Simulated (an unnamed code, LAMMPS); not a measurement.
**What do other settings change for liquid Mg at 1150 K (73 atoms)?**

Density of this cell: 1.42 g/cm³. The cell holds 73 atoms: 73 Mg. Its edges and angles: a = 12.753 Å, b = 12.753 Å, c = 12.753 Å, α = 90.0°, β = 90.0°, γ = 90.0°. 73 atoms (73 Mg) placed at random at 1.59 g/cm³, melted at 1150 K for 10 ps at fixed volume with the EAM Mg potential (Sun et al., Phys. Rev. B 73, 024116 (2006)). Snapshot at the end of a hold of 10 ps at 1150 K and zero pressure.

Geometry: as in the input.

Reference run: Kohn-Sham DFT, PBE, PAW (set soft_2), plane waves (unnamed code), cutoff 420 eV, k-mesh 2×2×2, fermi-dirac smearing of 0.1 eV.

| Property | Result |
| --- | --- |
| r.m.s. force component | 0.457 eV/Å |
| pressure | -0.575 GPa |
| spacing of highest filled and lowest empty level | 0.008 eV |
| SCF cycles | 7 |
| time | 1.9 min on 8 threads of Intel Xeon Platinum 8375C at 2.90GHz (Ice Lake), shared host |

**Question.** The same geometry is run again with each of these changes. How far do the results move, and how long does each run take?
- cutoff 350 eV
- cutoff 600 eV
- accuracy high
- rPW86 exchange with PBE correlation+rVV10

Each row is set against the plane-wave reference (Kohn-Sham DFT, PBE, PAW (set soft_2), plane waves; r.m.s. force component 0.457 eV/Å). Energies are set beside the reference only for runs with its functional, potentials and electron count. The program adds a Pulay correction for the finite basis to its stress, so pressure follows the cutoff otherwise than in a code without one. Times are for 8 threads of Intel Xeon Platinum 8375C at 2.90GHz (Ice Lake), shared host. The reference's time includes grids, which some other runs skip.

```
                                      run  Δ force, r.m.s. (meV/Å)  share of r.m.s. force (%)  Δ energy (meV/atom)  Δ pressure (GPa)  cycles     time  host memory (GiB)
                                reference                        -                          -                    -                 -       7  1.9 min                 12
                            cutoff 350 eV                    0.148                     0.0324                 1.07           -0.0013       7     91 s                 12
                            cutoff 600 eV                     0.05                      0.011               -0.197            -0.001       7  3.1 min                 12
                            accuracy high                    0.002                     4.0e-4                    0                 0       9    2 min                 13
rPW86 exchange with PBE correlation+rVV10                     18.4                       4.04                    -            -0.270       8  1.8 min                 13
```

The change to rPW86 exchange with PBE correlation+rVV10 moves the forces by 18 meV/Å r.m.s. (4.0 %). Among numerical settings the force difference runs from 0.002 meV/Å (accuracy high) to 0.15 meV/Å (cutoff 350 eV). 

[Logs are printed without paths, hosts, clocks, repeated set-up lines and the standing remarks that a program may print on its own settings, such as how far it seeks lower states.]

[Hosts, paths, dates, database ids (printed as entryN), source tags and the programs' standing remarks are cut or masked in the printed files.]
